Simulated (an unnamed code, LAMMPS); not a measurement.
# Gaps and forces of glassy 85GeO2-15Al2O3 (mol %) (86 atoms) up the ladder of functionals, part 3 of 4

Wanted: a ladder of functionals for glassy 85GeO2-15Al2O3 (mol %) (86 atoms) at one geometry.

unnamed code; Kohn-Sham DFT, PBE, PAW (set soft_2), plane waves.

The cell: 22 Ge, 8 Al and 56 O. The quench rate of 25 K/ps is orders of magnitude faster than experiment. The starting topology of bonds comes from the classical model. The Brillouin zone is sampled at Γ only, in a cell whose shortest periodic width is 11 Å.

So far. Step 6 (Functional LDA): Forces differ from the reference by 193 meV/Å r.m.s., 24 % of their size; the pressure by -8.5 GPa and the gap by -0.12 eV. Step 7 (Functional PBE0): Forces differ from the reference by 191 meV/Å r.m.s., 24 % of their size; the pressure by -6.0 GPa and the gap by +2.5 eV. It took 6.6 min and 19 cycles; the reference's time can't be set against it, since the two runs asked for unlike analyses.

## 8. Functional PBEsol

PBEsol restores the gradient expansion of exchange for slowly varying densities and usually gives shorter bonds in solids than PBE.

This step: Kohn-Sham DFT, PBEsol, PAW (set soft_2), plane waves (unnamed code).

input.yaml

```yaml
crystal:
  lattice:
    - [10.61135, 0.0, 0.0]
    - [0.0, 10.61135, 0.0]
    - [0.0, 0.0, 10.61135]
  atoms:
    [... the 86 atom lines of step 3 ...]
kpoints:
  mp_grid: { grid: [1, 1, 1] }
hamiltonian:
  xc: pbesol
scf:
  occupations: { method: fixed }
output:
  forces: true
  stress: true
  populations: true
  dos:
    method: { smearing: { sigma: 0.08 } }
    de: 0.1
    projected: { site_lists: { Al: [Al], Ge: [Ge], O: [O] } }
  eigenvalues: true
```

On the command line:

```sh
> dft run input.yaml --threads 4 --pin off --max-ram 8192MiB --backend cpu --events-out ev --progress --plain --runs-dir out
```

Numbers of over 12 decimals in the logs are rounded to 6 here.

What it wrote:

```text
[...]
Crystal: 86 atoms, lattice volume = 1194.846 Å³
Basis set: ecut = 420 eV, 23439 PW (Γ), exchange–correlation on 144×144×144 points (8 copies of the dense FFT grid, shifted against one another)
Bands: 420, of which v1, the nominal top of the filled ones, is band 334 counted from 1 (333 counted from 0)
Symmetry: 1 space group operations
[...]
k-points: 1
[...]
SCF iter   1: F=—  HF=-129190.375925 eV  |F-HF|=—  |Δ(HF+E_count)|=         —  Δρ=1.22e-2  dr2=1.39e0  ethr=1.77e-3  ⟨swp⟩=5.0  Hψ=1401  notcnv=0  defer=84
[...]
SCF iter   9: F=—  HF=-129189.992444 eV  |F-HF|=—  |Δ(HF+E_count)|=   2.48e-7  Δρ=2.98e-6  dr2=1.07e-7  ethr=1.15e-10  ⟨swp⟩=2.0  Hψ=653  notcnv=0  defer=78
SCF iter  10: F=-129189.992444 eV  HF=-129189.992444 eV  |F-HF|=1.80e-8  |Δ(HF+E_count)|=   9.05e-8  Δρ=8.26e-7  dr2=1.11e-8  ethr=1.50e-11  ⟨swp⟩=13.0  Hψ=1873  notcnv=0
SCF 1 converged in 10 iterations: F = -129189.992444 eV  dr2 = 1.11e-8
[...]
SCF converged after 10 iterations
Free energy (F): -129189.992444 eV
[...]
Internal energy: -129189.992444 eV  (E = F + TS)
E sigma→0 (E₀):  -129189.992444 eV
Fermi energy:    3.963480 eV
[...]
Σ components = -129189.992444   (vs F -129189.992444, Δ=0.00e0)
--- Forces (eV/Å), atoms counted from 1 ---
  atom   1  Ge    -0.44777324    -0.56266249    -1.20511698
  atom   2  Ge     1.63114795    -0.20675964    -0.31794024
  atom   3  Ge     0.03006443     0.58200952     0.63126567
  atom   4  Ge    -0.65325841    -0.85446169    -0.31605193
[...]
atom  86  O     -0.42511493     0.58150239    -0.59846013
  max |Σ_I F_I| component: 4.37e-5 eV/Å
--- Stress (GPa, compression-positive) ---
        3.854797      -0.018735      -0.895782
       -0.018734       5.020644      -0.868470
       -0.895778      -0.868471       5.060508
  P = ⅓ Tr σ = 4.6453 GPa (46.453 kbar)
--- Band table (eV) ---
[...]
--- Löwdin populations: 86 sites ---
  site symbol       q [e]
     0     Ge     12.4197
     1     Ge     12.3777
     2     Ge     12.3913
[...]
85      O      6.7911
  spilling = 0.005624 (of n_electrons = 668.000000)
```

Wall time 21 s (4 threads of Arm Neoverse V2, shared host); peak memory 1.6 GiB; 80 s of CPU time.

Forces differ from the reference by 95 meV/Å r.m.s., 12 % of their size; the pressure by -4.0 GPa and the gap by -0.050 eV.

## 9. Functional B3LYP

B3LYP mixes in a fifth of exact exchange at all ranges, with LYP correlation.

This step: Kohn-Sham DFT, B3LYP, PAW (set soft_2), plane waves (unnamed code).

Changes to input.yaml since step 8:

```diff
@@ -10,3 +10,3 @@
 hamiltonian:
-  xc: pbesol
+  xc: b3lyp
 scf:
```

What it wrote:

```text
[...]
Crystal: 86 atoms, lattice volume = 1194.846 Å³
Basis set: ecut = 420 eV, 23439 PW (Γ), exchange–correlation on 144×144×144 points (8 copies of the dense FFT grid, shifted against one another)
Bands: 420, of which v1, the nominal top of the filled ones, is band 334 counted from 1 (333 counted from 0)
Symmetry: 1 space group operations
[...]
k-points: 1
[...]
SCF iter   1: F=—  HF=-130888.947886 eV  |F-HF|=—  |Δ(HF+E_count)|=         —  Δρ=1.34e-2  dr2=1.37e0  ethr=1.77e-3  ⟨swp⟩=10.0  Hψ=2037  notcnv=0
[...]
SCF iter   4: F=—  HF=-130888.555488 eV  |F-HF|=—  |Δ(HF+E_count)|=   2.19e-3  Δρ=7.93e-4  dr2=5.93e-3  ethr=1.26e-6  ⟨swp⟩=4.0  Hψ=1165  notcnv=0
SCF iter   5: F=-130888.554400 eV  HF=-130888.554411 eV  |F-HF|=1.10e-5  |Δ(HF+E_count)|=   1.08e-3  Δρ=1.16e-4  dr2=1.04e-4  ethr=8.87e-7  ⟨swp⟩=3.0  Hψ=1090  notcnv=0
SCF 1 stopped early in 5 iterations: F = -130888.554400 eV  dr2 = 1.04e-4
[...]
Frozen-core exchange: fock
SCF iter   1: F=—  HF=-130929.424420 eV  |F-HF|=—  |Δ(HF+E_count)|=         —  Δρ=8.23e-3  dr2=4.81e-1  ethr=1.56e-7  ⟨swp⟩=11.0  Hψ=2464  notcnv=0
[...]
SCF iter   5: F=—  HF=-130929.382852 eV  |F-HF|=—  |Δ(HF+E_count)|=   1.15e-3  Δρ=2.16e-4  dr2=3.89e-4  ethr=1.56e-7  ⟨swp⟩=5.0  Hψ=1273  notcnv=0
SCF iter   6: F=-130929.382768 eV  HF=-130929.382770 eV  |F-HF|=1.55e-6  |Δ(HF+E_count)|=   8.22e-5  Δρ=3.34e-5  dr2=4.13e-5  ethr=5.28e-8  ⟨swp⟩=3.0  Hψ=1015  notcnv=0
SCF 2 stopped early in 6 iterations: F = -130929.382768 eV  dr2 = 4.13e-5
[...]
hybrid outer 1: dexx = +1.975e-1 eV, tail = 5.44e-4 eV
Frozen-core exchange: fock
SCF iter   1: F=—  HF=-130929.383634 eV  |F-HF|=—  |Δ(HF+E_count)|=         —  Δρ=7.52e-5  dr2=6.14e-5  ethr=4.07e-7  ⟨swp⟩=6.0  Hψ=1023  notcnv=0
[...]
SCF iter   5: F=—  HF=-130929.383629 eV  |F-HF|=—  |Δ(HF+E_count)|=   2.80e-7  Δρ=3.82e-6  dr2=1.50e-7  ethr=7.59e-12  ⟨swp⟩=11.0  Hψ=1463  notcnv=0
SCF iter   6: F=-130929.383629 eV  HF=-130929.383629 eV  |F-HF|=9.98e-9  |Δ(HF+E_count)|=   3.74e-8  Δρ=9.84e-7  dr2=1.01e-8  ethr=7.59e-12  ⟨swp⟩=4.0  Hψ=1240  notcnv=0
SCF 3 converged in 6 iterations: F = -130929.383629 eV  dr2 = 1.01e-8
[...]
Free energy (F): -130929.383629 eV
Frozen-core exchange: fock
[...]
Internal energy: -130929.383629 eV  (E = F + TS)
E sigma→0 (E₀):  -130929.383629 eV
Fermi energy:    2.840900 eV
[...]
Σ components = -130929.383629   (vs F -130929.383629, Δ=0.00e0)
--- Forces (eV/Å), atoms counted from 1 ---
  atom   1  Ge    -0.32027945    -0.84836573    -1.30248238
  atom   2  Ge     1.53389332    -0.35522103    -0.40125869
  atom   3  Ge    -0.12070748     0.64356939     0.71995778
  atom   4  Ge    -0.76621213    -0.80512173    -0.45103684
[...]
atom  86  O     -0.48586549     0.62589552    -0.53466244
  max |Σ_I F_I| component: 3.77e-4 eV/Å
--- Stress (GPa, compression-positive) ---
        4.468127      -0.075122      -1.069838
       -0.075124       5.891294      -0.828798
       -1.069846      -0.828796       5.853606
  P = ⅓ Tr σ = 5.4043 GPa (54.043 kbar)
--- Band table (eV) ---
[...]
--- Löwdin populations: 86 sites ---
  site symbol       q [e]
     0     Ge     12.3017
     1     Ge     12.2649
     2     Ge     12.2758
[...]
85      O      6.8449
  spilling = 0.005502 (of n_electrons = 668.000000)
```

It took 5.5 min on 4 threads; peak memory 4.1 GiB; 21 min of CPU time.

Forces differ from the reference by 134 meV/Å r.m.s., 17 % of their size; the pressure by -3.2 GPa and the gap by +2.0 eV. It took 5.5 min and 17 cycles; the reference's time can't be set against it, since the two runs asked for unlike analyses.

## 10. All settings compared

Each row is set against the plane-wave reference (Kohn-Sham DFT, PBE, PAW (set soft_2), plane waves; r.m.s. force component 0.802 eV/Å). Times are for 4 threads of Arm Neoverse V2, shared host. The reference's time includes grids, which some other runs skip.

```csv
run,"Δ force, r.m.s. (meV/Å)",share of r.m.s. force (%),Δ pressure (GPa),Δ gap (eV),cycles,time,host memory (GiB)
reference,-,-,-,-,9,22 s,1.6
functional HSE06,191,23.8,-5.89,1.77,20,6.3 min,4.1
functional r2SCAN (500 eV),156,19.4,-5.86,0.584,9,42 s,3.4
functional LDA,193,24.1,-8.51,-0.117,10,19 s,1.5
functional PBE0,191,23.8,-5.97,2.53,19,6.6 min,4.1
functional PBEsol,95.3,11.9,-3.96,-0.0504,10,21 s,1.6
functional B3LYP,134,16.7,-3.20,1.99,17,5.5 min,4.1
```

## 11. The reference in detail

The comparisons rest on this run, so its electronic structure is set out here.

Neighbours are counted within 2.08 Å (O-Ge), 2.33 Å (O-Al).

Length of the force by element and coordination:

```csv
element,coordination,atoms,mean length of the force (eV/Å),spread,least,most
Al,all,8,1.00,0.210,0.732,1.44
Al,3,1,0.732,0,0.732,0.732
Al,4,7,1.04,0.196,0.833,1.44
Ge,all,22,1.34,0.421,0.550,2.07
O,all,56,1.35,0.471,0.533,2.48
O,2,49,1.33,0.438,0.533,2.48
O,3,7,1.50,0.637,0.541,2.34
```

Löwdin charges by element and coordination (they lack the spilled electrons, 0.043 e an atom on average):

```
element  coordination  atoms  mean charge (e)  spread   least    most
     Al           all      8             1.37  0.0255    1.34    1.43
     Al             3      1             1.43       0    1.43    1.43
     Al             4      7             1.37  0.0149    1.34    1.39
     Ge           all     22             1.65  0.0161    1.61    1.68
      O           all     56           -0.779  0.0365  -0.900  -0.710
      O             2     49           -0.779   0.037  -0.900  -0.710
      O             3      7           -0.778  0.0329  -0.817  -0.733
```

States in the cell by windows of 1 eV, zero at the Fermi level; the larger projections on atomic orbitals stand beside the total:

```csv
from (eV),to (eV),total,O p,Ge p,Ge s
-14,-11,0.0,0.0,0.0,0.0
-11,-10,2.4,1.4,0.1,0.8
-10,-9,11.4,6.7,0.4,3.5
-9,-8,10.2,6.2,0.6,2.4
-8,-7,13.5,8.6,1.1,2.4
-7,-6,16.0,11.5,2.1,0.8
-6,-5,38.1,28.7,6.9,0.3
-5,-4,30.6,24.2,3.8,0.2
-4,-3,29.5,24.9,2.0,0.1
-3,-2,58.7,53.2,2.2,0.2
-2,-1,78.4,74.7,1.2,0.1
-1,0,45.6,44.1,0.4,0.0
0,1,1.6,1.6,0.0,0.0
1,2,0.0,0.0,0.0,0.0
2,3,2.4,0.3,0.3,1.0
3,4,4.8,1.0,0.8,1.9
4,5,12.0,2.3,1.8,4.2
```

The curve was stored every 0.100 eV, coarse against its broadening of 0.08 eV, so these counts are rough.

With fixed occupations the program's Fermi level is the highest filled level; weight inside the gap is the broadening of levels at its edges.

Between -26 and -14 eV lie 332 more states.

The levels nearest the highest filled one (over half full), pooled over k-points and spins:

| level less the highest filled one (eV) | occupation |
| --- | --- |
| -0.56 | 2 |
| -0.426 | 2 |
| -0.369 | 2 |
| -0.339 | 2 |
| -0.144 | 2 |
| 0 | 2 |
| 2.07 | 0 |
| 3.00 | 0 |
| 3.76 | 0 |
| 3.94 | 0 |
| 4.10 | 0 |
| 4.16 | 0 |

Electrostatic potential energy in the bc plane at fractional x = 0.418, with atoms of Ge and Al and O within 0.2 Å of it. With pseudopotentials it is smooth inside the atoms' cores, unlike the true potential.

Ten even steps from '_' (-33 eV) to '@' (11 eV), each cell a mean:
```
##%%@@@@@@@@%%%%####%%@@@@@@@@@@@@@@@@@@%%**++++**%%%%%%%%##
%%@@@@@@@@@@@@@@@@@@@@@@@@@@@@@@@@@@@@%%**::____::****====##
%%@@@@@@@@@@@@@@@@@@@@@@@@@@@@@@@@@@@@%%==..____..++::____--
%%%%@@@@@@@@@@@@@@@@@@@@##====%%@@@@@@%%**::__..::**--____==
####%%@@@@@@@@@@@@@@@@@@--____++@@@@@@@@%%**++++##%%%%##**##
**##**----**@@@@@@@@@@@@**::::##@@@@@@@@%%++++##@@@@@@%%%%##
####--____::%%@@@@@@@@@@%%####%%@@@@@@@@%%====##@@@@@@@@%%##
%%%%**..__--%%@@@@@@@@@@@@%%%%%%@@@@@@@@@@##**####%%@@@@%%%%
@@@@@@%%%%@@@@@@@@@@@@@@@@@@####%%@@@@@@%%**++++++**%%%%@@@@
@@@@@@@@@@@@@@@@@@@@@@@@@@##::..++%%@@%%##++**##**++##@@@@@@
@@@@@@@@@@@@@@@@@@@@@@@@@@##::..++%%@@%%##++++**++++##@@@@@@
@@@@@@@@@@@@@@@@@@@@@@@@@@@@##**##%%@@@@%%##**++++##%%@@@@@@
@@@@@@%%##****##%%@@@@@@@@@@@@%%%%%%@@@@@@@@%%%%%%%%@@@@@@@@
@@@@%%##--....--**%%@@@@@@@@@@@@@@@@@@@@@@@@@@@@@@@@@@@@@@@@
@@####++..____..==%%@@@@@@@@@@@@@@@@@@@@@@@@@@@@@@@@@@@@@@@@
##====++::____..++%%@@@@@@@@@@@@@@@@@@@@@@@@@@@@@@@@@@@@@@@@
%%####%%**====++##@@@@@@@@@@@@@@@@@@@@@@@@@@@@@@@@@@@@%%%%@@
@@@@@@@@%%%%%%%%%%@@@@@@@@@@@@@@%%**##@@@@@@@@@@@@@@@@%%%%%%
@@@@@@@@@@@@%%%%%%@@@@@@@@@@@@%%::__..**@@@@@@@@@@@@@@%%%%@@
@@@@@@@@@@@@%%%%####%%@@@@@@@@%%::____**@@@@@@@@@@@@%%==--**
%%@@@@@@@@%%##==----**%%@@@@@@@@##++**%%@@@@@@@@@@@@++____..
%%@@@@@@@@%%==..____--##%%@@@@@@%%%%%%@@@@@@@@@@@@@@**..__--
%%%%@@@@@@%%==..____--##%%@@@@@@@@%%@@@@@@@@@@@@@@@@@@##**##
##%%@@@@%%%%##==::--++%%@@@@@@@@@@@@@@@@@@@@%%%%%%@@@@%%%%##
```
Columns run along b (10.6 Å; values clipped at the 3rd and 97th percentile), rows up along c (10.6 Å). Atoms in or near the plane, at fractional coordinates: Ge at (0.76, 0.89), Ge at (0.19, 0.38), Al at (0.77, 0.59), O at (0.92, 0.87), O at (0.93, 0.13), O at (0.13, 0.71), O at (0.58, 0.20).

[end of part 3 of 4]

[Logs are printed without paths, hosts, clocks, repeated set-up lines and the standing remarks that a program may print on its own settings, such as how far it seeks lower states.]

[Hosts, paths, dates, database ids (printed as entryN), source tags and the programs' standing remarks are cut or masked in the printed files.]
